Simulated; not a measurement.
# As2PtS2 (heterobilayer): band gap by G0W0 on PBE

Aim: the quasiparticle gap of As2PtS2 (heterobilayer), starting from PBE.

Program: an electronic-structure code. Level of theory: PBE, then G0W0 on it, plane waves, PAW. Results are calculated unless marked as measured.

## 1. Starting point

The cell holds 5 atoms: 1 Pt, 2 S and 2 As. Cell: a = 3.590 Å, b = 3.590 Å, c = 41.300 Å, α = 90.0°, β = 90.0°, γ = 120.0°. Regions: layer 1 (PtS2), 3 atoms (1 Pt and 2 S); layer 2 (As-hc), 2 atoms (2 As). Vacuum lies along c.

The start is a generated structure, not a measured one. At the settings of the band run the largest force is still 0.13 eV/Å. Spin-orbit coupling is left out unless a step names it. The Coulomb interaction is cut off across the vacuum.

## 2. Relaxation

Gaps follow bond lengths, so the structure is brought to rest first.

This step: DFT, PBE-D3(BJ), plane waves, PAW; PAW set soft_1.

Contents of input.yaml:

```yaml
crystal:
  lattice:
    - [3.59, 0.0, 0.0]
    - [-1.795, 3.1090311996, 0.0]
    - [0.0, 0.0, 41.3]
  atoms:
    - { symbol: Pt, position: [0.0, 0.0, 0.4449152542] }
    - { symbol: S, position: [0.3333333333, 0.6666666667, 0.4749394673] }
    - { symbol: S, position: [0.6666666667, 0.3333333333, 0.4148910411] }
    - { symbol: As, position: [0.0, 0.0, 0.5851089589] }
    - { symbol: As, position: [0.6666666667, 0.3333333333, 0.5512106537] }
  periodic: [true, true, false]
kpoints:
  mp_grid: { grid: [6, 6, 1] }
hamiltonian:
  xc: pbe
  dispersion: d3bj
  pseudopotentials: { kind: paw, paw: { folder: soft_1 } }
scf:
  occupations: { method: fermi_dirac, width: 0.02 }
relax:
  f_tol: 0.01
  max_steps: 100
  cell: {}
output:
  write_density: true
  write_potential: true
  elf: true
  volumetric_format: npy
```

On the command line:

```bash
$ dft run input.yaml --threads 4 --pin off --max-ram 17510MiB --backend cpu --events-out ev --progress --plain --runs-dir out
```

Numbers of over 12 decimals in the logs are rounded to 6 here.

The log of the run:

```text
Engine: dft, aarch64-unknown-linux-gnu
Pseudopotentials: kind: paw
Pseudopotential: Pt, paw, valence charge 18, recommended cutoff 420 eV (normal), soft_1/Pt.paw
Pseudopotential: S, paw, valence charge 6, recommended cutoff 420 eV (normal), soft_1/S.paw
Pseudopotential: As, paw, valence charge 15, recommended cutoff 420 eV (normal), soft_1/As.paw
Functional definition: PBE
  parameter kappa = 0.804
  parameter beta = 0.066725
  exchange = pbe_x(kappa = kappa, mu = beta*pi^2/3)
  correlation = pbe_c(beta = beta)
Crystal: 5 atoms, lattice volume = 460.967 Å³
Basis set: ecut = 420 eV, 8845 PW (Γ), exchange–correlation on 48×48×576 points (8 copies of the dense FFT grid, shifted against one another)
Bands: 36, of which v1, the nominal top of the filled ones, is band 30 counted from 1 (29 counted from 0)
Symmetry: 6 space group operations
Space group: P3m1 (ITA 156), of the structure as read, at distance tolerance 7.7e-5 Å
k-points: 7 of 36 (time reversal used)
Non-local potential: Pt, projectors of the file, l = 0: 3, l = 1: 2, l = 2: 2, l = 3: 1
Non-local potential: S, projectors of the file, l = 0: 2, l = 1: 2, l = 2: 1
Non-local potential: As, projectors of the file, l = 0: 2, l = 1: 2, l = 2: 3, l = 3: 1
PAW form: soft (Blöchl's): semilocal exchange-correlation on the pseudo side does not see the compensation charge
PAW one-centre angular grid: Pt, 590 points (default); XC on 64 Gauss nodes
PAW one-centre angular grid: S, 110 points (default); XC on 64 Gauss nodes
PAW one-centre angular grid: As, 590 points (default); XC on 64 Gauss nodes
Initial wavefunctions: pseudopotential atomic-orbital guess
Functional: x = pbe(κ = 0.804, μ = 0.219515), c = pbe(β = 0.066725)
SCF iter   1: F=—  HF=-24045.052850 eV  |F-HF|=—  |Δ(HF+E_count)|=         —  Δρ=3.69e-2  dr2=7.80e0  ethr=3.10e-3  ⟨swp⟩=15.9  Hψ=1727  notcnv=0
preconditioner: auto → Resta (q_TF=auto, 1.942 Å⁻¹)  ε∞=2.3  [insulator: Δε(μ)=1.218 eV  Ē_g=8.456 eV  σ=0.020 eV  W_gap=1.00  n_scr=24 (ndim 8)  ℏωp=9.8 eV  f_vac=0.737  D(μ)=0.00/eV (n_scr^D=0)  ε∞_Penn≈2.3  vacuum switching on, ρ_ref=5.2e-3 e/Å³]
SCF iter   2: F=—  HF=-24044.554152 eV  |F-HF|=—  |Δ(HF+E_count)|=   4.99e-1  Δρ=2.31e-2  dr2=5.57e0  ethr=3.10e-3  ⟨swp⟩=4.6  Hψ=747  notcnv=0  defer=10
preconditioner: auto → LDOS  [insulator: Δε(μ)=0.215 eV  Ē_g=8.900 eV  σ=0.020 eV  W_gap=0.99  n_scr=24 (ndim 8)  ℏωp=9.8 eV  f_vac=0.738  D(μ)=0.10/eV (n_scr^D=2)  ε∞_Penn≈2.2  β→1.0]
SCF iter   3: F=—  HF=-24043.684403 eV  |F-HF|=—  |Δ(HF+E_count)|=   8.70e-1  Δρ=4.95e-3  dr2=5.61e-2  ethr=3.10e-3  ⟨swp⟩=4.0  Hψ=554  notcnv=0  defer=6
SCF iter   4: F=—  HF=-24043.717264 eV  |F-HF|=—  |Δ(HF+E_count)|=   3.29e-2  Δρ=2.93e-3  dr2=4.06e-1  ethr=9.34e-5  ⟨swp⟩=5.3  Hψ=760  notcnv=0  defer=10
SCF iter   5: F=—  HF=-24043.682707 eV  |F-HF|=—  |Δ(HF+E_count)|=   3.46e-2  Δρ=9.06e-4  dr2=2.04e-2  ethr=9.34e-5  ⟨swp⟩=4.6  Hψ=454  notcnv=0  defer=10
SCF iter   6: F=—  HF=-24043.679695 eV  |F-HF|=—  |Δ(HF+E_count)|=   3.01e-3  Δρ=3.88e-4  dr2=4.87e-3  ethr=3.40e-5  ⟨swp⟩=4.0  Hψ=482  notcnv=0  defer=8
SCF iter   7: F=—  HF=-24043.679220 eV  |F-HF|=—  |Δ(HF+E_count)|=   4.76e-4  Δρ=1.84e-4  dr2=1.05e-3  ethr=8.12e-6  ⟨swp⟩=2.6  Hψ=364  notcnv=0  defer=8
SCF iter   8: F=—  HF=-24043.679166 eV  |F-HF|=—  |Δ(HF+E_count)|=   5.31e-5  Δρ=6.23e-5  dr2=6.63e-5  ethr=1.74e-6  ⟨swp⟩=2.4  Hψ=331  notcnv=0  defer=8
SCF iter   9: F=—  HF=-24043.679232 eV  |F-HF|=—  |Δ(HF+E_count)|=   6.52e-5  Δρ=2.51e-5  dr2=5.17e-6  ethr=1.11e-7  ⟨swp⟩=3.0  Hψ=389  notcnv=0  defer=8
SCF iter  10: F=—  HF=-24043.679233 eV  |F-HF|=—  |Δ(HF+E_count)|=   1.39e-6  Δρ=7.96e-6  dr2=8.64e-7  ethr=8.61e-9  ⟨swp⟩=3.3  Hψ=508  notcnv=0  defer=8
SCF iter  11: F=—  HF=-24043.679233 eV  |F-HF|=—  |Δ(HF+E_count)|=   1.61e-7  Δρ=3.98e-6  dr2=1.10e-7  ethr=1.44e-9  ⟨swp⟩=2.9  Hψ=437  notcnv=0  defer=8
SCF iter  12: F=-24043.679233 eV  HF=-24043.679233 eV  |F-HF|=3.14e-9  |Δ(HF+E_count)|=   1.69e-8  Δρ=9.96e-7  dr2=7.79e-9  ethr=1.67e-10  ⟨swp⟩=14.9  Hψ=2335  notcnv=0
SCF 1 converged in 12 iterations: F = -24043.679233 eV  dr2 = 7.79e-9
  greatest PAW one-centre occupation: 1.000 electrons in one spin orbital (limit 2), on the Pt atom at site 0 (counted from 0), in its partial waves of l = 0
relax step   1: F+E_penalty+E_count = -24043.67923293 eV  Δ(F+E_penalty+E_count) = +0.000e0 eV  max|allowed force component| = 2.792e-1 eV/Å  Δτ_max = 0.0000 Å  P = -2.416 N/m  Ω = 460.967 Å³  fix = [c, alpha, beta]  reactions: c +0.000 N/m  (12 SCF iters, dr2 threshold 1.00e-7 eV, accepted)
[... from here on, the SCF cycles and remarks between the steps are left out ...]
relax step   2: F+E_penalty+E_count = -24043.73209380 eV  Δ(F+E_penalty+E_count) = -5.286e-2 eV  max|allowed force component| = 1.171e-1 eV/Å  Δτ_max = 0.1931 Å  P = +0.323 N/m  Ω = 453.964 Å³  energy of the carried Pulay correction = +3.458e-4 eV  fix = [c, alpha, beta]  reactions: c +0.000 N/m  (10 SCF iters, dr2 threshold 5.00e-7 eV, accepted)
relax step   3: F+E_penalty+E_count = -24043.76561925 eV  Δ(F+E_penalty+E_count) = -3.353e-2 eV  max|allowed force component| = 1.092e-1 eV/Å  Δτ_max = 0.1945 Å  P = +0.768 N/m  Ω = 455.318 Å³  energy of the carried Pulay correction = +2.785e-4 eV  fix = [c, alpha, beta]  reactions: c +0.000 N/m  (11 SCF iters, dr2 threshold 5.00e-7 eV, accepted)
relax step   4: F+E_penalty+E_count = -24043.79763919 eV  Δ(F+E_penalty+E_count) = -3.202e-2 eV  max|allowed force component| = 1.503e-1 eV/Å  Δτ_max = 0.1989 Å  P = +0.409 N/m  Ω = 460.191 Å³  energy of the carried Pulay correction = +3.804e-5 eV  fix = [c, alpha, beta]  reactions: c +0.000 N/m  (10 SCF iters, dr2 threshold 5.00e-7 eV, accepted)
relax step   5: F+E_penalty+E_count = -24043.77842799 eV  Δ(F+E_penalty+E_count) = +1.921e-2 eV  max|allowed force component| = 2.397e-1 eV/Å  Δτ_max = 0.1925 Å  P = +0.117 N/m  Ω = 467.280 Å³  energy of the carried Pulay correction = -3.073e-4 eV  fix = [c, alpha, beta]  (10 SCF iters, dr2 threshold 5.00e-7 eV, rejected (line search))
relax step   6: F+E_penalty+E_count = -24043.79631526 eV  Δ(F+E_penalty+E_count) = +1.324e-3 eV  max|allowed force component| = 5.758e-2 eV/Å  Δτ_max = 0.0373 Å  P = -1.042 N/m  Ω = 468.373 Å³  energy of the carried Pulay correction = -3.600e-4 eV  fix = [c, alpha, beta]  (16 SCF iters, rejected (line search))
relax step   7: F+E_penalty+E_count = -24043.79993811 eV  Δ(F+E_penalty+E_count) = -2.299e-3 eV  max|allowed force component| = 2.645e-2 eV/Å  Δτ_max = 0.0182 Å  P = +0.170 N/m  Ω = 461.862 Å³  energy of the carried Pulay correction = -4.383e-5 eV  fix = [c, alpha, beta]  reactions: c +0.000 N/m  (14 SCF iters, accepted)
relax step   8: F+E_penalty+E_count = -24043.80115039 eV  Δ(F+E_penalty+E_count) = -1.212e-3 eV  max|allowed force component| = 3.236e-2 eV/Å  Δτ_max = 0.0375 Å  P = -0.237 N/m  Ω = 464.598 Å³  energy of the carried Pulay correction = -1.773e-4 eV  fix = [c, alpha, beta]  reactions: c -0.000 N/m  (9 SCF iters, dr2 threshold 4.37e-8 eV, accepted)
relax step   9: F+E_penalty+E_count = -24043.80137445 eV  Δ(F+E_penalty+E_count) = -2.241e-4 eV  max|allowed force component| = 1.871e-3 eV/Å  Δτ_max = 0.0028 Å  P = -0.005 N/m  Ω = 463.767 Å³  energy of the carried Pulay correction = -1.368e-4 eV  fix = [c, alpha, beta]  reactions: c -0.000 N/m  (7 SCF iters, dr2 threshold 6.54e-8 eV, accepted)
relax step  10: F+E_penalty+E_count = -24043.80152667 eV  Δ(F+E_penalty+E_count) = -1.522e-4 eV  max|allowed force component| = 1.762e-3 eV/Å  Δτ_max = 0.0000 Å  P = -0.002 N/m  Ω = 463.767 Å³  fix = [c, alpha, beta]  reactions: c -0.000 N/m  stress off target by 2.21e-3 N/m on what of the cell is left free  SCF on the basis re-selected at this cell (its energy is not comparable with the rows above)  (8 SCF iters)
basis re-selected at this cell: Δ(F+E_penalty+E_count) = -1.522e-4 eV, ΔP = +0.002 N/m vs the last step (what re-selecting the basis moved, of the pressure what is left beyond the Pulay correction that the steps carried, after the strain that the cell walked since its last selection, with what the two solves' SCF thresholds leave and, on support functions, any second-order correction that the steps lacked; it is no measure of the basis error at this ecutwfc). The dense FFT grid was sized anew with the basis: this SCF ran on 25×25×288 points, the steps before it on 24×24×288, so part of this shift can come from that change (see relax.cell in the input reference). [rest of the remark cut]
SCF converged after 8 iterations
Free energy (F): -24043.801527 eV
Harris-Foulkes:  -24043.801527 eV  (|F-HF|=8.00e-11)
Internal energy: -24043.801527 eV  (E = F + TS)
E sigma→0 (E₀):  -24043.801527 eV
Entropy (-TS):   -0.000000 eV (-0.000 meV/atom)
Fermi energy:    -4.655310 eV
--- Per-component energies (eV) ---
  E_band       = -1726.637736
  E_kinetic    = 999.340819
  E_local      = -232722.195302  (includes V_loc(G=0)·N_el)
  E_nonlocal   = -513.848116
  E_hartree    = 115827.029085
  E_xc         = -549.961544
  E_vxc        = -582.967212  (∫ρ·V_xc dr)
  E_paw        = -14727.217538  (= ΣΔE_a)
  E_vpaw       = -561.026868  (= ΣTr[D̂ρ^β])
  E_aug_tail   = 0.001120  (compensation charges beyond the density's cutoff)
  E_ewald      = 107644.757078
  E_disp       = -1.707127  (pairwise vdW)
  E_smearing   = -0.000000  (= −TS)
  E_closure    = -0.000000  (closes the sum)
  Σ components = -24043.801527   (vs F -24043.801527, Δ=0.00e0)
--- Forces (eV/Å), atoms counted from 1 ---
  atom   1  Pt     0.00000000    -0.00000000    -0.00048298
  atom   2  S      0.00000000    -0.00000000     0.00176199
  atom   3  S     -0.00000000     0.00000000    -0.00086592
  atom   4  As    -0.00000000    -0.00000000     0.00014311
  atom   5  As     0.00000000     0.00000000    -0.00055726
  max |Σ_I F_I| component: 1.06e-6 eV/Å
--- 2D stress c σ (N/m, compression-positive) ---
       -0.002212      -0.000000      -0.000000
       -0.000000      -0.002212       0.000000
       -0.000000       0.000000      -0.000000
  P = ½ c Tr σ = -0.0022 N/m
--- Band table (eV; the first three rows and the last of 7) ---
  k-point 0: bands = [... 26 lower, -6.6893, -5.7729, -5.7729, -4.9106, -3.2980, -3.2980, -3.2020, -2.0447, ... 2 higher]
  k-point 1: bands = [... 26 lower, -6.7560, -6.3608, -6.2813, -5.2414, -3.8460, -3.5475, -2.9492, -1.4594, ... 2 higher]
  k-point 2: bands = [... 26 lower, -7.5229, -6.9796, -6.9366, -5.9175, -4.3600, -3.5964, -2.9440, -1.6360, ... 2 higher]
  k-point 6: bands = [... 26 lower, -7.9131, -7.3057, -7.0875, -6.7994, -4.3357, -3.8074, -2.5450, -1.1839, ... 2 higher]
  the weakly bound empty levels are not read free of the cell's end (no_gap_told)
--- Relaxed structure (9 steps of the walk, 7 accepted, 1 SCFs on fresh bases) ---
  F+E_penalty+E_count = -24043.80152667 eV   max|allowed force component| = 1.762e-3 eV/Å   (the final SCF, on the basis selected at the relaxed cell)
  cell:  # Å, volume = 463.7673 Å³
    - [3.600889, 0, 0]
    - [-1.800444, 3.118461, 0]
    - [0, 0, 41.3]
  atoms:
    - { symbol: Pt, position: [-2.3684757860264052e-17, -1.480297366145334e-17, 0.455255] }
    - { symbol: S, position: [0.333333, 0.666667, 0.484258] }
    - { symbol: S, position: [0.666667, 0.333333, 0.425521] }
    - { symbol: As, position: [-2.3684757860264052e-17, -1.480297366145334e-17, 0.569491] }
    - { symbol: As, position: [0.666667, 0.333333, 0.536540] }
```

Run time: 37 s. Hardware: 4 threads of Arm Neoverse V1, shared host; peak memory 0.84 GiB; 2.4 min of CPU time.

Relaxation path:

| step | energy less that of the first step (eV) | largest force component (eV/Å) | volume (Å³) |
| --- | --- | --- | --- |
| 1 | 0.0000 | 0.2792 | 460.97 |
| 2 | -0.0529 | 0.1171 | 453.96 |
| 3 | -0.0864 | 0.1092 | 455.32 |
| 4 | -0.1184 | 0.1503 | 460.19 |
| 5 | -0.0992 | 0.2397 | 467.28 |
| 6 | -0.1171 | 0.0576 | 468.37 |
| 7 | -0.1207 | 0.0264 | 461.86 |
| 8 | -0.1219 | 0.0324 | 464.60 |
| 9 | -0.1221 | 0.0019 | 463.77 |
| 10* | -0.1223 | 0.0018 | 463.77 |

Relaxation steps marked * repeat the geometry before them on a plane-wave basis chosen anew for their cell, so energy and pressure can jump there. Relaxation steps 5, 6 were tried and not accepted.

The run keeps the 6 symmetry operations that it works with, so distortions that break them were not tested.

| cell as run | before | after | change |
| --- | --- | --- | --- |
| a (Å) | 3.590 | 3.601 | +0.3 % |
| b (Å) | 3.590 | 3.601 | +0.3 % |

The atoms that moved most (Å, along periodic axes as changes of fractional coordinates times the final cell, across vacuum about the mean position):

| atom | dx | dy | dz | length |
| --- | --- | --- | --- | --- |
| As4 | 0.000 | 0.000 | -0.645 | 0.645 |
| As5 | 0.000 | 0.000 | -0.606 | 0.606 |
| S3 | 0.000 | 0.000 | 0.439 | 0.439 |
| Pt1 | 0.000 | 0.000 | 0.427 | 0.427 |
| S2 | 0.000 | 0.000 | 0.385 | 0.385 |

The relaxed structure:

```xyz
5
Lattice="3.6009 0.0000 0.0000 -1.8004 3.1185 0.0000 0.0000 0.0000 41.3000" Properties=species:S:1:pos:R:3
Pt    0.0000    0.0000   18.8020
S     0.0000    2.0790   19.9999
S     1.8004    1.0395   17.5740
As    0.0000    0.0000   23.5200
As    1.8004    1.0395   22.1591
```

(Continued in part 2 of 3.)

[Paths, hosts, dates, memory and timing lines, banners, echoed tables and standing remarks are left out of the program output.]

[Logs are printed without paths, hosts, clocks, repeated set-up lines and the standing remarks that a program may print on its own settings, such as how far it seeks lower states.]

[Runs of the session that timed out or met a known fault of the program may be left out.]

[Cells called generated may have been cut or substituted from an entry of the Crystallography Open Database or the Materials Project.]

[Hosts, paths, dates, database ids (printed as entryN), source tags and the programs' standing remarks are cut or masked in the printed files.]
